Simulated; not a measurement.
# RbH (model cell, started as wurtzite): phonons and vibrational spectra, part 2 of 2

Aim: the phonons of RbH (model cell, started as wurtzite) at a cell relaxed beforehand at this level. After the zone centre comes a 2×2×2 q mesh on a 6×6×4 k mesh.

DFT PBEsol, scalar-relativistic, plane waves, PAW.

So far. Step 2 (Linear response at the zone centre): Before it was imposed, the acoustic sum rule was missed by 8.2e-5 eV/Å² and the charge sum rule by 0.0020 e. Small misses are needed for a sound result but don't prove that mesh and cutoff are converged. The lowest optical mode is real, 54.7 cm⁻¹.

The structure was built from a prototype and need not be the compound's stable phase.

### 3. Response at finite wavevector

Stability and thermal properties need the whole zone. Linear response on a 2×2×2 q mesh gives force constants as far as a supercell of that size would, and the tensors from the zone-centre run are typed in so that the long-range dipole term is interpolated apart.

File input.yaml:

```yaml
crystal:
  lattice:
    - [4.9545800131, 0.0, 0.0]
    - [-2.4772900065, 4.2907921565, 0.0]
    - [0.0, 0.0, 5.8899644473]
  atoms:
    - { symbol: Rb, position: [0.3333333333, 0.6666666667, -0.0625] }
    - { symbol: Rb, position: [0.6666666667, 0.3333333333, 0.4375] }
    - { symbol: H, position: [0.3333333333, 0.6666666667, 0.4375] }
    - { symbol: H, position: [0.6666666667, 0.3333333333, 0.9375] }
kpoints:
  mp_grid: { grid: [6, 6, 4] }
hamiltonian:
  xc: pbesol
scf:
  occupations: { method: fixed }
output:
  eigenvalues: true
phonons:
  method: dfpt
  qmesh: [2, 2, 2]
  temperatures: { t_max: 1000, t_step: 50 }
  qpath:
    path:
      - [[0.0, 0.0, 0.0], [0.5, 0.0, 0.0], [0.33333333, 0.33333333, 0.0], [0.0, 0.0, 0.0], [0.0, 0.0, 0.5], [0.5, 0.0, 0.5], [0.33333333, 0.33333333, 0.5], [0.0, 0.0, 0.5]]
      - [[0.5, 0.0, 0.5], [0.5, 0.0, 0.0]]
      - [[0.33333333, 0.33333333, 0.5], [0.33333333, 0.33333333, 0.0]]
    npoints: 10
  non_analytic_term:
    high_frequency_dielectric_tensor: [[2.5014, 0.0, 0.0], [0.0, 2.5014, 0.0], [0.0, 0.0, 2.6099]]
    born_effective_charges:
      - { species: Rb, tensor: [[0.919, 0.0, 0.0], [0.0, 0.919, 0.0], [0.0, 0.0, 1.031]] }
      - { species: Rb, tensor: [[0.919, 0.0, 0.0], [0.0, 0.919, 0.0], [0.0, 0.0, 1.031]] }
      - { species: H, tensor: [[-0.919, 0.0, 0.0], [0.0, -0.919, 0.0], [0.0, 0.0, -1.031]] }
      - { species: H, tensor: [[-0.919, 0.0, 0.0], [0.0, -0.919, 0.0], [0.0, 0.0, -1.031]] }
    source: "zone-centre run at this cell"
```

On the command line:

```console
$ dft run input.yaml --threads 4 --pin off --max-ram 7168MiB --backend cpu --events-out ev --progress --plain --runs-dir out
```

Numbers of over 12 decimals in the logs are rounded to 6 here.

Output:

```text
Warning: phonons: the dynamical matrix that this run interpolates holds no multipole term above the dipole-dipole one, and a site of this crystal is no centre of inversion, so its interpolated transverse optical and acoustic branches and sound speeds can stay off near Gamma, and the density of states and the thermodynamics with them. What a run solves at a wave vector of phonons.qpoints, Gamma apart, where the deck admits one, is free of this, and under fd what a larger phonons.supercell samples
[...]
Crystal: 4 atoms, lattice volume = 125.215 Å³
Basis set: ecut = 420 eV, 2449 PW (Γ), exchange–correlation on 72×72×80 points (8 copies of the dense FFT grid, shifted against one another)
Bands: 14, of which v1, the nominal top of the filled ones, is band 10 counted from 1 (9 counted from 0)
Symmetry: 24 space group operations
k-points: 21 of 144
[...]
SCF iter   1: F=—  HF=-6465.805072 eV  |F-HF|=—  |Δ(HF+E_count)|=         —  Δρ=3.78e-3  dr2=1.66e-2  ethr=1.77e-3  ⟨swp⟩=5.7  Hψ=1504  notcnv=0  defer=36
[...]
SCF iter   8: F=-6465.802610 eV  HF=-6465.802610 eV  |F-HF|=1.55e-11  |Δ(HF+E_count)|=   1.32e-9  Δρ=5.57e-8  dr2=2.19e-12  ethr=1.00e-12  ⟨swp⟩=8.6  Hψ=2317  notcnv=0
SCF 1 converged in 8 iterations: F = -6465.802610 eV  dr2 = 2.19e-12
[...]
NSCF: frozen V_eff on 21 k-points
[...]
DFPT response loops at q = (0, 0, 0) (fractional): preconditioner auto → none (the input reference at scf.mixing.eps_inf says where Resta's filter doesn't serve); β = 0.50; Broyden in place of MSR1
[...]
SCF converged after 8 iterations
Free energy (F): -6465.802610 eV
[...]
Internal energy: -6465.802610 eV  (E = F + TS)
E sigma→0 (E₀):  -6465.802610 eV
Fermi energy:    1.378820 eV
[...]
--- Band table (eV; the first three rows and the last of 21) ---
  k-point 0: bands = [... 6 lower, -8.6344, -8.5130, -0.2673, 0.8351, 6.4102, 6.9527, 6.9527, 7.0089]
  k-point 1: bands = [... 6 lower, -8.6574, -8.6000, 0.0375, 0.8701, 6.3791, 6.4362, 6.7411, 6.7411]
  k-point 2: bands = [... 6 lower, -8.7131, -8.7131, 0.6319, 0.6319, 6.1337, 6.1337, 6.7846, 6.7846]
  k-point 20: bands = [... 6 lower, -8.5555, -8.5555, 1.3788, 1.3788, 5.3615, 5.3615, 5.4897, 5.4897]
--- Phonons (Γ-DFPT): 4 representative perturbations + reference (Σ response iterations 12) ---
  ASR residual: 7.098e-5 → 0.000e0 eV/Å²; symmetrization residual: 4.446e-7 eV/Å²
  ASR residual per site (eV/Å²): 7.10e-5 7.10e-5 1.78e-5 1.78e-5
[...]
--- Phonons (arbitrary-q DFPT): 4 irreducible q on the 2×2×2 mesh ---
  q = [0.0000, 0.0000, 0.0000] (star 1, of the zone-centre solve; hermiticity 5.79e-7, symmetrization 4.57e-11): -0.00 -0.00 -0.00 54.74 54.74 86.35 440.18 513.37 513.37 524.40 524.40 567.75
  q = [0.0000, 0.0000, -0.5000] (star 1, 4 solved perturbations in 120 linear systems a pass and spin channel, the states on 39 of 144 k-point pairs; hermiticity 2.28e-7, symmetrization 3.86e-8): 40.80 40.80 40.80 40.80 72.96 72.96 523.17 523.17 523.17 523.17 670.58 670.58
  q = [0.0000, -0.5000, 0.0000] (star 3, 6 solved perturbations on 39 of 144 k-point pairs; hermiticity 3.75e-7, symmetrization 1.48e-10): 20.24 51.07 66.44 68.93 69.52 81.67 475.80 485.78 523.68 536.47 626.74 668.48
[...]
sum rule: each row above includes the acoustic sum rule's correction from the zone centre's row sums; it moved no ω² by more than (2.19 cm⁻¹)²
  mesh force constants: q→R imaginary residual 2.37e-17; ASR residual 7.098e-5 → 0.000e0 eV/Å²; symmetrization residual 2.665e-15 eV/Å²
  interpolated dispersion: 94 rows × 12 modes
  density of states and harmonic sums: on the 14×14×12 q-mesh, interpolated from the force constants of a 2×2×2 supercell (with the dipole–dipole term of supplied tensors)
  largest difference from the sums on the solved wave vectors: F 9.18e-2 eV, S 1.24e-4 and C_V 3.17e-5 eV/K
  zero-point energy: 0.231571 eV/cell   skipped modes (ω ≤ 0): 3   left out of the sums: 1.06e-4 of the cell's modes: C_V's classical limit lies that fraction below 3 k_B per atom; for a crystal, a wire or a layer, F and S can be off by more, and a phonons.interpolated_qmesh denser along its periods is the remedy for the sampling
```

Wall time 24 s (4 threads of Intel Xeon Platinum 8488C (Sapphire Rapids), shared host); peak memory 0.68 GiB.

This step gave:

| Quantity | Value |
| --- | --- |
| sum-rule residual before enforcement | 7.10e-5 eV/Å² |
| lowest frequency on the path | 0 cm⁻¹ |
| highest frequency on the path or at a solved wavevector | 728 cm⁻¹ |
| mean frequency | 311.3 cm⁻¹ |
| Debye temperature (second moment) | 751 K |
| logarithmic mean frequency | 176.9 cm⁻¹ |
| lowest mode on the q mesh (acoustic modes at Γ apart) | 20.24 cm⁻¹ |
| zero-point energy per atom | 57.89 meV |
| heat capacity at 300 K | 19.42 J/(mol atoms K) |
| vibrational entropy at 300 K | 32.32 J/(mol atoms K) |
| edges of the widest gap between branches, on path and mesh | 88.3, 440.2 cm⁻¹ |

Frequencies (cm⁻¹) solved at each irreducible wavevector; negative means imaginary. Frequencies by wavevector, by row:

| q in reciprocal lattice units | star | mode 1 | mode 2 | mode 3 | mode 4 | mode 10 | mode 11 | mode 12 |
| --- | --- | --- | --- | --- | --- | --- | --- | --- |
| 0 0 0 | 1 | 0 | 0 | 0 | 54.7 | 524.4 | 524.4 | 567.8 |
| 0 0 -0.5 | 1 | 40.8 | 40.8 | 40.8 | 40.8 | 523.2 | 670.6 | 670.6 |
| 0 -0.5 0 | 3 | 20.2 | 51.1 | 66.4 | 68.9 | 536.5 | 626.7 | 668.5 |
| 0 -0.5 -0.5 | 3 | 53.5 | 53.5 | 54.8 | 54.8 | 511.9 | 697.5 | 697.5 |

Interpolated from a 2×2×2 q mesh, with the LO-TO term (at Γ the limit along the path; where Γ stands inside the path, tables give the limit on arrival). Phonon branches along the path, in cm⁻¹:

| point | branch 1 | branch 2 | branch 3 | branch 4 | branch 9 | branch 10 | branch 11 | branch 12 |
| --- | --- | --- | --- | --- | --- | --- | --- | --- |
| Γ | 0 | 0 | 0 | 55 | 524 | 524 | 568 | 728 |
| halfway | 14 | 32 | 46 | 62 | 530 | 550 | 570 | 705 |
| M | 20 | 51 | 66 | 69 | 524 | 536 | 627 | 668 |
| halfway | 32 | 54 | 67 | 67 | 519 | 553 | 609 | 651 |
| K | 39 | 61 | 61 | 70 | 536 | 582 | 582 | 624 |
| halfway | 22 | 36 | 49 | 69 | 536 | 545 | 575 | 694 |
| Γ | 0 | 0 | 0 | 55 | 524 | 524 | 568 | 728 |
| halfway | 23 | 23 | 43 | 51 | 525 | 525 | 605 | 709 |
| A | 41 | 41 | 41 | 41 | 523 | 523 | 671 | 671 |
| halfway | 47 | 47 | 52 | 52 | 518 | 518 | 690 | 690 |
| L | 54 | 54 | 55 | 55 | 512 | 512 | 698 | 698 |
| halfway | 52 | 52 | 62 | 62 | 550 | 550 | 684 | 684 |
| H | 52 | 52 | 69 | 69 | 575 | 575 | 667 | 667 |
| halfway | 51 | 51 | 53 | 53 | 529 | 529 | 689 | 689 |
| A | 41 | 41 | 41 | 41 | 523 | 523 | 671 | 671 |
| jump to L | 54 | 54 | 55 | 55 | 512 | 512 | 698 | 698 |
| halfway | 35 | 50 | 63 | 65 | 522 | 530 | 660 | 684 |
| M | 20 | 51 | 66 | 69 | 524 | 536 | 627 | 668 |
| jump to H | 52 | 52 | 69 | 69 | 575 | 575 | 667 | 667 |
| halfway | 51 | 55 | 55 | 79 | 547 | 608 | 629 | 629 |
| K | 39 | 61 | 61 | 70 | 536 | 582 | 582 | 624 |

Tetrahedra on a 14×14×12 mesh, mean over bins of 10 cm-1. Interpolated from a 2×2×2 q mesh. The phonon density of states by wavenumber; read off at these points:

wavenumber (cm⁻¹), phonon density of states (1/cm⁻¹/cell) and a bar:
```
        5      0.001 
       25      0.029 #######
       55      0.122 ##############################
       75      0.080 ####################
       85      0.105 ##########################
      105      0.000 
      125      0.000 
      155      0.000 
      175      0.000 
      205      0.000 
      225      0.000 
      255      0.000 
      275      0.000 
      305      0.000 
      325      0.000 
      355      0.000 
      375      0.000 
      405      0.000 
      425      0.000 
      455      0.003 #
      475      0.016 ####
      505      0.056 ##############
      525      0.078 ###################
      555      0.013 ###
      575      0.008 ##
      605      0.009 ##
      625      0.010 ##
      655      0.013 ###
      675      0.023 ######
      695      0.028 #######
      705      0.017 ####
      725      0.001
```

Phonopy on the run's constants, 13x13x9 mesh, Gaussian sigma 5.5 cm-1. Interpolated from a 2×2×2 q mesh. Partial phonon density of states against wavenumber; read off at these points; values in 1/cm⁻¹/cell:

| wavenumber (cm⁻¹) | H | Rb |
| --- | --- | --- |
| 0.0 | 1.1e-5 | 8.1e-4 |
| 25.0 | 2.7e-4 | 0.0287 |
| 50.0 | 4.0e-4 | 0.106 |
| 57.6 | 3.5e-4 | 0.118 |
| 75.0 | 1.6e-4 | 0.0982 |
| 100.0 | 0 | 0.00197 |
| 125.0 | 0 | 0 |
| 150.0 | 0 | 0 |
| 175.0 | 0 | 0 |
| 200.0 | 0 | 0 |
| 225.0 | 0 | 0 |
| 250.0 | 0 | 0 |
| 275.0 | 0 | 0 |
| 300.0 | 0 | 0 |
| 325.0 | 0 | 0 |
| 350.0 | 0 | 0 |
| 375.0 | 0 | 0 |
| 400.0 | 0 | 0 |
| 425.0 | 4.3e-6 | 0 |
| 450.0 | 0.00167 | 1.3e-5 |
| 475.0 | 0.0211 | 1.2e-4 |
| 500.0 | 0.0518 | 2.7e-4 |
| 525.0 | 0.0656 | 2.6e-4 |
| 550.0 | 0.0185 | 4.0e-5 |
| 575.0 | 0.00929 | 1.0e-5 |
| 600.0 | 0.00922 | 1.0e-5 |
| 625.0 | 0.0106 | 1.0e-5 |
| 650.0 | 0.0120 | 1.0e-5 |
| 675.0 | 0.0221 | 3.0e-5 |
| 689.8 | 0.0262 | 6.0e-5 |
| 700.0 | 0.0227 | 9.0e-5 |
| 725.0 | 0.00230 | 2.4e-5 |
| 750.0 | 0 | 0 |

Harmonic thermodynamic functions per atom, from the density of states. Interpolated from a 2×2×2 q mesh. Thermodynamic functions, by row:

| T (K) | F_vib (meV/atom) | S (J/mol-atom/K) | C_V (J/mol-atom/K) |
| --- | --- | --- | --- |
| 0 | 57.89 | 0 | 0 |
| 50 | 56.28 | 8.024 | 9.726 |
| 100 | 50 | 15.61 | 12 |
| 200 | 28.57 | 25.12 | 16.07 |
| 300 | -1.33 | 32.32 | 19.42 |
| 400 | -37.97 | 38.2 | 21.36 |
| 500 | -80.18 | 43.1 | 22.48 |
| 600 | -127.1 | 47.27 | 23.17 |
| 700 | -178 | 50.87 | 23.6 |
| 800 | -232.4 | 54.04 | 23.9 |
| 900 | -289.9 | 56.87 | 24.11 |
| 1000 | -350.1 | 59.42 | 24.26 |

Harmonic mean-square displacement, third of the trace. Interpolated from a 2×2×2 q mesh. Mean square displacements, by row:

| T (K) | Rb1 U_eq (Å²) | Rb2 U_eq (Å²) | H3 U_eq (Å²) | H4 U_eq (Å²) |
| --- | --- | --- | --- | --- |
| 0 | 0.00383 | 0.00383 | 0.03165 | 0.03165 |
| 100 | 0.0144 | 0.0144 | 0.03857 | 0.03857 |
| 300 | 0.04197 | 0.04197 | 0.05992 | 0.05992 |
| 600 | 0.0837 | 0.0837 | 0.1024 | 0.1024 |

Symmetry leaves 4 wavevectors to solve. The lowest mode among them, the acoustic zeros apart, lies at q = (0, -0.5, 0) and is real, 20.2 cm⁻¹.

### 4. Another isotope

An isotope changes the mass and not the force constants, so no new electronic calculation is needed; the shifts show which modes move this element.

The same force constants with the mass of H changed from 1.008 to 2.014 u (phonopy, no LO-TO term). Both lists are sorted by frequency; levels can cross, so a row need not hold one and the same mode. Modes under 3 cm⁻¹ are left out. Isotope shifts, by row, the first 40 of 45 rows:

| q | rank | natural mass (cm⁻¹) | changed mass (cm⁻¹) |
| --- | --- | --- | --- |
| 0 0 0 | 4 | 54.74 | 54.6 |
| 0 0 0 | 5 | 54.74 | 54.6 |
| 0 0 0 | 6 | 86.35 | 86.34 |
| 0 0 0 | 7 | 440.2 | 313.2 |
| 0 0 0 | 8 | 513.4 | 365.3 |
| 0 0 0 | 9 | 513.4 | 365.3 |
| 0 0 0 | 10 | 524.4 | 372 |
| 0 0 0 | 11 | 524.4 | 372 |
| 0 0 0 | 12 | 567.8 | 401.7 |
| 0 0 -0.5 | 1 | 40.8 | 40.64 |
| 0 0 -0.5 | 2 | 40.8 | 40.64 |
| 0 0 -0.5 | 3 | 40.8 | 40.64 |
| 0 0 -0.5 | 4 | 40.8 | 40.64 |
| 0 0 -0.5 | 5 | 72.96 | 72.84 |
| 0 0 -0.5 | 6 | 72.96 | 72.84 |
| 0 0 -0.5 | 7 | 523.2 | 371.5 |
| 0 0 -0.5 | 8 | 523.2 | 371.5 |
| 0 0 -0.5 | 9 | 523.2 | 371.5 |
| 0 0 -0.5 | 10 | 523.2 | 371.5 |
| 0 0 -0.5 | 11 | 670.6 | 475.2 |
| 0 0 -0.5 | 12 | 670.6 | 475.2 |
| 0 -0.5 0 | 1 | 20.24 | 20.13 |
| 0 -0.5 0 | 2 | 51.07 | 50.94 |
| 0 -0.5 0 | 3 | 66.44 | 66.39 |
| 0 -0.5 0 | 4 | 68.93 | 68.85 |
| 0 -0.5 0 | 5 | 69.52 | 69.45 |
| 0 -0.5 0 | 6 | 81.67 | 81.61 |
| 0 -0.5 0 | 7 | 475.8 | 338.5 |
| 0 -0.5 0 | 8 | 485.8 | 344.5 |
| 0 -0.5 0 | 9 | 523.7 | 370.8 |
| 0 -0.5 0 | 10 | 536.5 | 380 |
| 0 -0.5 0 | 11 | 626.7 | 443.7 |
| 0 -0.5 0 | 12 | 668.5 | 473.2 |
| 0 -0.5 -0.5 | 1 | 53.48 | 53.34 |
| 0 -0.5 -0.5 | 2 | 53.48 | 53.34 |
| 0 -0.5 -0.5 | 3 | 54.76 | 54.76 |
| 0 -0.5 -0.5 | 4 | 54.76 | 54.76 |
| 0 -0.5 -0.5 | 5 | 87.19 | 87.19 |
| 0 -0.5 -0.5 | 6 | 87.19 | 87.19 |
| 0 -0.5 -0.5 | 7 | 509.8 | 360.7 |

A mode of this element alone would shift by -29.26 %. The highest zone-centre frequency without the field goes from 567.8 to 401.7 cm⁻¹ (-29.2 %). The product of the frequency ratios over all optical modes at Γ is 0.128; the product rule, (m/m′)^(3k/2) (M′/M)^(3/2) with k = 2 such atoms and M the mass of the cell, gives 0.128.

### 5. Results

```
space group (within 0.01 Å)                             : P6_3/mmc
volume per atom                                         : 31.3 Å³
gap on the k-mesh                                       : 3.15 eV
highest optical mode at the zone centre (no LO-TO term) : 568 cm⁻¹
top of the zone-centre spectrum with the field          : 728 cm⁻¹
lowest optical zone-centre mode                         : 54.7 cm⁻¹
mean high-frequency dielectric constant                 : 2.54
mean static dielectric constant                         : 5.67
largest Born charge (third of the trace)                : 0.956 e
lowest mode on the q mesh (acoustic modes at Γ apart)   : 20.2 cm⁻¹
highest frequency on the path or at a solved wavevector : 728 cm⁻¹
zero-point energy per atom                              : 57.9 meV
heat capacity at 300 K                                  : 19.4 J/(mol atoms K)
vibrational entropy at 300 K                            : 32.3 J/(mol atoms K)
Debye temperature (second moment)                       : 751 K
imaginary modes on the 2×2×2 q mesh                     : none
```

**Reading.** The structure is a minimum as far as tested: no mode is imaginary at the 4 irreducible wavevectors of the 2×2×2 mesh, and the softest away from the acoustic zeros lies at 20 cm⁻¹. Without the field, the optical modes at Γ span 55 to 568 cm⁻¹. The highest mode in this list at Γ, 567.8 cm⁻¹, is mostly motion of H (100 % of the kinetic energy). With the macroscopic field of the longitudinal modes the top of the zone-centre spectrum lies at 728 cm⁻¹, against 568 cm⁻¹ without it. Lattice motion raises the mean dielectric constant from 2.538 to 5.666. The strongest infrared line is at 513 cm⁻¹. Averaged over orientations, the strongest Raman line at 532 nm and 300 K is at 524 cm⁻¹. On the path and the mesh, the widest gap between branches runs from 88 to 440 cm⁻¹. The relaxed cell left the space group of the starting entry, even within 0.1 Å, so it may not be the phase that the entry, or a measurement on it, describes. The program warns that the interpolation holds no quadrupole term, so branches close to Γ can be off in this crystal. The starting cell was built on a prototype and not taken from a measurement, so the phase need not exist. These are harmonic frequencies at zero temperature: anharmonic shifts, linewidths and thermal expansion are left out.

[Logs are printed without paths, hosts, clocks, repeated set-up lines and the standing remarks that a program may print on its own settings, such as how far it seeks lower states.]

[Hosts, paths, dates, database ids (printed as entryN), source tags and the programs' standing remarks are cut or masked in the printed files.]
